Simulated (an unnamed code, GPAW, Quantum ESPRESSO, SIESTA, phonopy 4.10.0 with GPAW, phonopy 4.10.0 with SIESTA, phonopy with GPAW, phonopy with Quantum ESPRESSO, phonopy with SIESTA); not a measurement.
# NaLiCl2 (R-3m): zone-centre modes from displaced atoms, part 2 of 2

Wanted: relaxed cell and Γ modes of NaLiCl2 (R-3m), from more than one program.

Quantum ESPRESSO 7.5; DFT LDA, plane waves, GBRV ultrasoft pseudopotentials (first level; the others are named where they enter).

So far, highest optical zone-centre mode (no LO-TO term) (cm⁻¹): step 5 (from forces to phonons, Quantum ESPRESSO LDA (own cell)) 335.

The structure was built from a prototype and need not be the compound's stable phase.

## 8. From forces to phonons, GPAW LDA (own cell)

Level of this step: DFT LDA, scalar-relativistic, plane waves, GPAW PAW setups (phonopy 4.10.0 with GPAW).

phonons.py

```python
import numpy as np
import phonopy

ph = phonopy.load('phonopy_disp.yaml', produce_fc=False, is_nac=False)
f = np.load('forces.npy')
ph.forces = f - f.mean(axis=1, keepdims=True)
ph.produce_force_constants()
ph.symmetrize_force_constants()
ph.run_qpoints([[0, 0, 0]])
print('THz', np.round(ph.qpoints.frequencies[0], 3))
ph.set_irreps([0, 0, 0], degeneracy_tolerance=0.05)
ph.show_irreps()
```

Started as:

```
$ python phonons.py
```

Log:

```text
THz [-0.    -0.     0.     3.825  3.825  5.323  5.323  6.026  6.103  6.205
  6.205 10.085]

-------------------------------
  Irreducible representations
-------------------------------
q-point: [0. 0. 0.]
Point group: -3m
Point group at q-point: -3m

Original rotation matrices:

     1         2         3         4         5         6
 --------  --------  --------  --------  --------  --------
  1  0  0  -1  0  0   0  0  1   0  0 -1   0  1  0   0 -1  0
  0  1  0   0 -1  0   1  0  0  -1  0  0   0  0  1   0  0 -1
  0  0  1   0  0 -1   0  1  0   0 -1  0   1  0  0  -1  0  0

     7         8         9        10        11        12
 --------  --------  --------  --------  --------  --------
  0  0 -1   0  0  1   0 -1  0   0  1  0  -1  0  0   1  0  0
  0 -1  0   0  1  0  -1  0  0   1  0  0   0  0 -1   0  0  1
 -1  0  0   1  0  0   0  0 -1   0  0  1   0 -1  0   0  1  0

Transformation matrix:

 0.667 -0.333 -0.333
 0.333  0.333 -0.667
 0.333  0.333  0.333

Rotation matrices after transformation matrix:

     E         i        C3        S6        C3        S6
 --------  --------  --------  --------  --------  --------
  1  0  0  -1  0  0   0 -1  0   0  1  0  -1  1  0   1 -1  0
  0  1  0   0 -1  0   1 -1  0  -1  1  0  -1  0  0   1  0  0
  0  0  1   0  0 -1   0  0  1   0  0 -1   0  0  1   0  0 -1

    C2'       sgd       C2'       sgd       C2'       sgd
 --------  --------  --------  --------  --------  --------
  0  1  0   0 -1  0   1 -1  0  -1  1  0  -1  0  0   1  0  0
  1  0  0  -1  0  0   0 -1  0   0  1  0  -1  1  0   1 -1  0
  0  0 -1   0  0  1   0  0 -1   0  0  1   0  0 -1   0  0  1

Character table:

  1 (  -0.000): Not found. Try adjusting tolerance value in IRREPS.
    ( 3,   0.0) ( 3, 180.0) ( 0,   0.0) ( 0,   0.0) ( 0,   0.0) ( 0,   0.0)
    ( 1, 180.0) ( 1,   0.0) ( 1, 180.0) ( 1,   0.0) ( 1, 180.0) ( 1,   0.0)

  4 (   3.825): Eg
    ( 2,   0.0) ( 2,   0.0) ( 1, 180.0) ( 1, 180.0) ( 1, 180.0) ( 1, 180.0)
    ( 0,   0.0) ( 0,   0.0) ( 0,   0.0) ( 0,   0.0) ( 0,   0.0) ( 0,   0.0)

  6 (   5.323): Eu
    ( 2,   0.0) ( 2, 180.0) ( 1, 180.0) ( 1,   0.0) ( 1, 180.0) ( 1,   0.0)
    ( 0,   0.0) ( 0,   0.0) ( 0,   0.0) ( 0,   0.0) ( 0,   0.0) ( 0,   0.0)

  8 (   6.026): A1g
    ( 1,   0.0) ( 1,   0.0) ( 1,   0.0) ( 1,   0.0) ( 1,   0.0) ( 1,   0.0)
    ( 1,   0.0) ( 1,   0.0) ( 1,   0.0) ( 1,   0.0) ( 1,   0.0) ( 1,   0.0)

  9 (   6.103): A2u
    ( 1,   0.0) ( 1, 180.0) ( 1,   0.0) ( 1, 180.0) ( 1,   0.0) ( 1, 180.0)
    ( 1, 180.0) ( 1,   0.0) ( 1, 180.0) ( 1,   0.0) ( 1, 180.0) ( 1,   0.0)

 10 (   6.205): Eu
    ( 2,   0.0) ( 2, 180.0) ( 1, 180.0) ( 1,   0.0) ( 1, 180.0) ( 1,   0.0)
    ( 0,   0.0) ( 0,   0.0) ( 0,   0.0) ( 0,   0.0) ( 0,   0.0) ( 0,   0.0)

 12 (  10.085): A2u
    ( 1,   0.0) ( 1, 180.0) ( 1,   0.0) ( 1, 180.0) ( 1,   0.0) ( 1, 180.0)
    ( 1, 180.0) ( 1,   0.0) ( 1, 180.0) ( 1,   0.0) ( 1, 180.0) ( 1,   0.0)
```

Worked out from the results:

```
highest optical zone-centre mode (no LO-TO term) : 336.4 cm⁻¹
lowest optical zone-centre mode                  : 127.6 cm⁻¹
```

No LO-TO term; unit eigenvectors of the mass-weighted matrix. The modes at Γ (shares of kinetic energy by element, %):

```csv
mode,frequency (cm⁻¹),Li %,Na %,Cl %
1,0.0,7,23,70
2,0.0,7,23,70
3,0.0,7,23,70
4,127.6,0,0,100
5,127.6,0,0,100
6,177.6,15,72,13
7,177.6,15,72,13
8,201.0,0,0,100
9,203.6,9,61,29
10,207.0,78,5,17
11,207.0,78,5,17
12,336.4,84,16,0
```

The highest optical mode goes from 334.7 cm⁻¹ in the first level to 336.4 cm⁻¹, in a cell 0.6 % larger.

## 9. The two compared: Quantum ESPRESSO LDA GBRV ultrasoft 45 (own cell) and GPAW LDA 650 (own cell)

Modes are matched by rank at each shared wavevector, so modes of unlike symmetry can be paired where their order differs.

Numbers from this step:

* root-mean-square difference: 1.49 cm⁻¹
* largest difference: 3.32 cm⁻¹

Mode numbers are those of the first run; the acoustic modes at Γ are left out. Frequencies side by side, by row:

```
q (reciprocal lattice)  mode  Quantum ESPRESSO LDA GBRV ultrasoft 45 (own cell) (cm⁻¹)  GPAW LDA 650 (own cell) (cm⁻¹)
                 0 0 0     4                                                     128.1                           127.6
                 0 0 0     5                                                     128.1                           127.6
                 0 0 0     6                                                     178.1                           177.6
                 0 0 0     7                                                     178.1                           177.6
                 0 0 0     8                                                     202.1                             201
                 0 0 0     9                                                     203.7                           203.6
                 0 0 0    10                                                     203.7                             207
                 0 0 0    11                                                       205                             207
                 0 0 0    12                                                     334.7                           336.4
```

The largest difference on the solved modes is 3.3 cm⁻¹, 0.99 % of the first level's highest frequency, between 204 and 207 cm⁻¹ as paired by rank.

## 10. Atoms to rest in the given cell, SIESTA LDA SZP

The cell is kept, and the atoms are brought to rest at this level, so that the force constants belong to its own geometry. Strictly confined atomic orbitals (SZP) keep the basis small; forces then carry an error of the basis and a ripple from the real-space grid.

This step: DFT LDA, numerical atomic orbitals (SZP), PseudoDojo norm-conserving pseudopotentials converted to PSML (SIESTA 5.4.2).

relax.py

```python
import os
import numpy as np
from ase.io import read, write
from ase.units import Rydberg
from ase.calculators.siesta import Siesta
from ase.calculators.siesta.parameters import Species
from ase.constraints import FixSymmetry
from ase.optimize import BFGS

def calculator(label):
    return Siesta(label='siesta', directory=label, command='mpirun -n 4 siesta < PREFIX.fdf > PREFIX.out', xc='PW92', basis_set='SZP',
                  energy_shift=0.01 * Rydberg, mesh_cutoff=800 * Rydberg, spin='non-polarized', pseudo_path=os.path.abspath('pseudo'), symlink_pseudos=True,
                  species=[Species(symbol=e, basis_set='SZP', pseudopotential=e + '.psml') for e in ['Li', 'Na', 'Cl']],
                  fdf_arguments={'kgrid.MonkhorstPack': ['6 0 0 0.0', '0 6 0 0.0', '0 0 6 0.0'], 'SCF.DM.Tolerance': 1e-6, 'MaxSCFIterations': 200, 'SCF.MustConverge': True,
                                 'ElectronicTemperature': '0.01 eV', 'SCF.Mixer.Weight': 0.2, 'SCF.Mixer.History': 8, 'Diag.ParallelOverK': True, 'PAO.Polarization.NonPerturbative': True,
                                 'Grid.CellSampling': ['0.5 0.5 0.0', '0.5 0.0 0.5', '0.0 0.5 0.5']})

atoms = read('POSCAR')
atoms.set_constraint(FixSymmetry(atoms, symprec=1e-3))
atoms.calc = calculator('relax')
opt = BFGS(atoms, trajectory='relax.traj')
if not opt.run(fmax=0.002, steps=80):
    raise RuntimeError('relaxation not converged')
print('cell', atoms.cell.cellpar().round(4), 'volume per atom', round(atoms.get_volume() / len(atoms), 4))
```

POSCAR

```
Li Na Cl
 1.0000000000000000
     1.8383367098673489    1.0613641943030827    6.0962431999999982
    -1.8383367098673482    1.0613641943030823    6.0962431999999982
     0.0000000000000000   -2.1227283886061730    6.0962432000000000
 Li  Na  Cl 
   1   1   2
Direct
  0.0000000000000000 -0.0000000000000000 -0.0000000000000000
  0.5000000000000000  0.4999999999999999  0.5000000000000000
  0.2577751000000000  0.2577751000000000  0.2577751000000000
  0.7422248999999997  0.7422249000000000  0.7422249000000001
```

Started as:

```
$ python relax.py
```

Log:

```text
[clock times left out]
Step          Energy          fmax
BFGS:    0    -2333.221836        0.038759
BFGS:    1    -2333.221877        0.035665
BFGS:    2    -2333.222108        0.000589
cell [ 6.4552  6.4552  6.4552 33.0916 33.0916 33.0916] volume per atom 17.842
```

Relaxation path:

| step | energy less that of the first step (eV) | largest force (eV/Å) |
| --- | --- | --- |
| 1 | 0.0000 | 0.0388 |
| 2 | 0.0000 | 0.0357 |
| 3 | -0.0003 | 0.0006 |

The relaxed structure:

```
Li Na Cl
1.0
     1.83834    1.06136    6.09624
    -1.83834    1.06136    6.09624
     0.00000   -2.12273    6.09624
Li Na Cl
1 1 2
Direct
  0.00000 0.00000 0.00000
  0.50000 0.50000 0.50000
  0.25740 0.25740 0.25740
  0.74260 0.74260 0.74260
```

Worked out from the results:

```yaml
volume_per_atom: 17.84 Å³
```

The free energy falls by 0.1 meV an atom, and the optimiser's largest gradient ends at 5.9e-4 eV/Å.

## 11. Displaced cells, SIESTA LDA SZP

forces.py

```python
import os
import numpy as np
from ase.io import read, write
from ase.units import Rydberg
from ase.calculators.siesta import Siesta
from ase.calculators.siesta.parameters import Species
from glob import glob

def calculator(label):
    return Siesta(label='siesta', directory=label, command='mpirun -n 4 siesta < PREFIX.fdf > PREFIX.out', xc='PW92', basis_set='SZP',
                  energy_shift=0.01 * Rydberg, mesh_cutoff=800 * Rydberg, spin='non-polarized', pseudo_path=os.path.abspath('pseudo'), symlink_pseudos=True,
                  species=[Species(symbol=e, basis_set='SZP', pseudopotential=e + '.psml') for e in ['Li', 'Na', 'Cl']],
                  fdf_arguments={'kgrid.MonkhorstPack': ['6 0 0 0.0', '0 6 0 0.0', '0 0 6 0.0'], 'SCF.DM.Tolerance': 1e-6, 'MaxSCFIterations': 200, 'SCF.MustConverge': True,
                                 'ElectronicTemperature': '0.01 eV', 'SCF.Mixer.Weight': 0.2, 'SCF.Mixer.History': 8, 'Diag.ParallelOverK': True, 'PAO.Polarization.NonPerturbative': True,
                                 'Grid.CellSampling': ['0.5 0.5 0.0', '0.5 0.0 0.5', '0.0 0.5 0.5']})

forces = []
for name in sorted(glob('POSCAR-*')):
    atoms = read(name, format='vasp')
    atoms.calc = calculator(name.replace('POSCAR', 'disp'))
    forces.append(atoms.get_forces())
    print(name, 'energy', round(atoms.get_potential_energy(), 6), 'eV  largest force', round(float(abs(forces[-1]).max()), 5), 'eV/A', flush=True)
np.save('forces.npy', np.array(forces))
```

Changes to POSCAR since step 10:

```diff
@@ -10,3 +10,3 @@
   0.5000000000000000  0.4999999999999999  0.5000000000000000
-  0.2577751000000000  0.2577751000000000  0.2577751000000000
-  0.7422248999999997  0.7422249000000000  0.7422249000000001
+  0.2573958000000000  0.2573958000000000  0.2573958000000000
+  0.7426042000000002  0.7426041999999999  0.7426042000000002
```

displace.py

```python
import phonopy
from phonopy.interface.calculator import read_crystal_structure, write_supercells_with_displacements

cell, info = read_crystal_structure('POSCAR', interface_mode='vasp')
ph = phonopy.Phonopy(cell, supercell_matrix=[1, 1, 1], primitive_matrix='P')
ph.generate_displacements(distance=0.02)
write_supercells_with_displacements('vasp', ph.supercell, ph.supercells_with_displacements)
ph.save('phonopy_disp.yaml')
print(len(ph.supercells_with_displacements), 'displaced supercells of', len(ph.supercell), 'atoms')
```

Started as:

```
$ python displace.py
$ python forces.py
```

Log:

```text
POSCAR-001 energy -2333.221535 eV  largest force 0.05753 eV/A
POSCAR-002 energy -2333.221317 eV  largest force 0.07811 eV/A
POSCAR-003 energy -2333.221392 eV  largest force 0.07051 eV/A
POSCAR-004 energy -2333.221414 eV  largest force 0.06906 eV/A
```

Worked out from the results:

```
net force left over, by displaced cell : 1.00e-4, 7.00e-5, 4.00e-5, 1.20e-4 eV/Å
```

The largest force components lie between 0.058 and 0.078 eV/Å.

## 12. Force constants by phonopy, SIESTA LDA SZP

phonons.py is that of step 8.

Started as:

```
$ python phonons.py
```

Log:

```text
THz [-0.    -0.     0.     4.073  4.073  5.778  5.778  6.139  6.561  7.203
  7.203 11.016]

-------------------------------
  Irreducible representations
-------------------------------
q-point: [0. 0. 0.]
Point group: -3m
Point group at q-point: -3m

Original rotation matrices:

     1         2         3         4         5         6
 --------  --------  --------  --------  --------  --------
  1  0  0  -1  0  0   0  0  1   0  0 -1   0  1  0   0 -1  0
  0  1  0   0 -1  0   1  0  0  -1  0  0   0  0  1   0  0 -1
  0  0  1   0  0 -1   0  1  0   0 -1  0   1  0  0  -1  0  0

     7         8         9        10        11        12
 --------  --------  --------  --------  --------  --------
[...]
Transformation matrix:

 0.667 -0.333 -0.333
 0.333  0.333 -0.667
 0.333  0.333  0.333

Rotation matrices after transformation matrix:

     E         i        C3        S6        C3        S6
 --------  --------  --------  --------  --------  --------
[...]
C2'       sgd       C2'       sgd       C2'       sgd
 --------  --------  --------  --------  --------  --------
[...]
1  0  0  -1  0  0   0 -1  0   0  1  0  -1  1  0   1 -1  0
  0  0 -1   0  0  1   0  0 -1   0  0  1   0  0 -1   0  0  1

Character table:

  1 (  -0.000): Not found. Try adjusting tolerance value in IRREPS.
    ( 3,   0.0) ( 3, 180.0) ( 0,   0.0) ( 0,   0.0) ( 0,   0.0) ( 0,   0.0)
    ( 1, 180.0) ( 1,   0.0) ( 1, 180.0) ( 1,   0.0) ( 1, 180.0) ( 1,   0.0)

  4 (   4.073): Eg
    ( 2,   0.0) ( 2,   0.0) ( 1, 180.0) ( 1, 180.0) ( 1, 180.0) ( 1, 180.0)
[...]
6 (   5.778): Eu
[...]
8 (   6.139): A1g
[...]
9 (   6.561): A2u
[...]
10 (   7.203): Eu
[...]
12 (  11.016): A2u
    ( 1,   0.0) ( 1, 180.0) ( 1,   0.0) ( 1, 180.0) ( 1,   0.0) ( 1, 180.0)
    ( 1, 180.0) ( 1,   0.0) ( 1, 180.0) ( 1,   0.0) ( 1, 180.0) ( 1,   0.0)
```

Worked out from the results:

* highest optical zone-centre mode (no LO-TO term): 367.5 cm⁻¹
* lowest optical zone-centre mode: 135.9 cm⁻¹

No LO-TO term; unit eigenvectors of the mass-weighted matrix. The modes at Γ (shares of kinetic energy by element, %):

```
mode  frequency (cm⁻¹)  Li %  Na %  Cl %
   1               0.0     7    23    70
   2               0.0     7    23    70
   3               0.0     7    23    70
   4             135.9     0     0   100
   5             135.9     0     0   100
   6             192.8     5    77    19
   7             192.8     5    77    19
   8             204.8     0     0   100
   9             218.9     7    63    29
  10             240.3    89     0    11
  11             240.3    89     0    11
  12             367.5    86    14     1
```

The highest optical mode goes from 335 cm⁻¹ in the first level to 367 cm⁻¹ in the same cell.

## 13. Side by side: Quantum ESPRESSO LDA GBRV ultrasoft 45 (own cell) and SIESTA LDA SZP

Modes are paired by rank here, not by symmetry.

Numbers from this step:

| Property | Result |
| --- | --- |
| root-mean-square difference | 22.22 cm⁻¹ |
| largest difference | 36.6 cm⁻¹ |

Mode numbers are those of the first run; the acoustic modes at Γ are left out. Frequencies side by side, by row:

```csv
q (reciprocal lattice),mode,Quantum ESPRESSO LDA GBRV ultrasoft 45 (own cell) (cm⁻¹),SIESTA LDA SZP (cm⁻¹)
0 0 0,4,128.1,135.9
0 0 0,5,128.1,135.9
0 0 0,6,178.1,192.8
0 0 0,7,178.1,192.8
0 0 0,8,202.1,204.8
0 0 0,9,203.7,218.9
0 0 0,10,203.7,240.3
0 0 0,11,205,240.3
0 0 0,12,334.7,367.5
```

The largest difference on the solved modes is 36.6 cm⁻¹, 11 % of the first level's highest frequency, between 204 and 240 cm⁻¹ as paired by rank.

## 14. The ladder

Results are set side by side.

Optical modes at the zone centre, no LO-TO term. Levels:

```
                                            level  volume (Å³/atom)  highest (cm⁻¹)  median (cm⁻¹)  lowest optical (cm⁻¹)  imaginary modes
Quantum ESPRESSO LDA GBRV ultrasoft 45 (own cell)             17.84           334.7          202.1                  128.1                0
                          GPAW LDA 650 (own cell)             17.95           336.4            201                  127.6                0
                                   SIESTA LDA SZP             17.84           367.5          204.8                  135.9                0
```

The highest mode spans 334.7 to 367.5 cm⁻¹ over the rows.

## 15. Summary of results

```json
{
  "space group after relaxation": "R-3m",
  "highest and lowest optical mode, Quantum ESPRESSO LDA GBRV ultrasoft 45 (own cell)": "335 and 128 cm⁻¹",
  "highest and lowest optical mode, GPAW LDA 650 (own cell)": "336 and 128 cm⁻¹",
  "highest and lowest optical mode, SIESTA LDA SZP": "368 and 136 cm⁻¹",
  "highest optical zone-centre mode (no LO-TO term) (first level)": "334.7 cm⁻¹"
}
```

What this shows: With Quantum ESPRESSO LDA the optical modes of NaLiCl2 at the zone centre run from 128 to 335 cm⁻¹, so it is stable at Γ. Without the LO-TO term the highest polar mode is the transverse one. In the first level's cell, SIESTA LDA SZP misses Quantum ESPRESSO LDA GBRV ultrasoft 45 by 6.6 % of its highest frequency (root mean square). Each in its own relaxed cell, GPAW LDA 650 misses Quantum ESPRESSO LDA GBRV ultrasoft 45 by 0.45 % of its highest frequency (root mean square). GPAW LDA 650 (own cell) and SIESTA LDA SZP stand 6.3 % apart by the same measure. Where modes are paired by rank, a crossing of modes can hide larger changes than these shares show. No row of the table has an imaginary mode at the zone centre; other wavevectors were not solved. No LO-TO term was added to the displaced-cell results, so polar modes near Γ lack their splitting. These are harmonic frequencies at zero temperature: anharmonic shifts and linewidths and thermal expansion are left out. The unnamed code's run uses PAW files made for PBE under another functional. The structure is a hypothetical one, built on a prototype.

[Host names and launcher messages were left out of these logs when they were recorded.]

[Logs are printed without paths, hosts, clocks, repeated set-up lines and the standing remarks that a program may print on its own settings, such as how far it seeks lower states.]

[Hosts, paths, dates, database ids (printed as entryN), source tags and the programs' standing remarks are cut or masked in the printed files.]
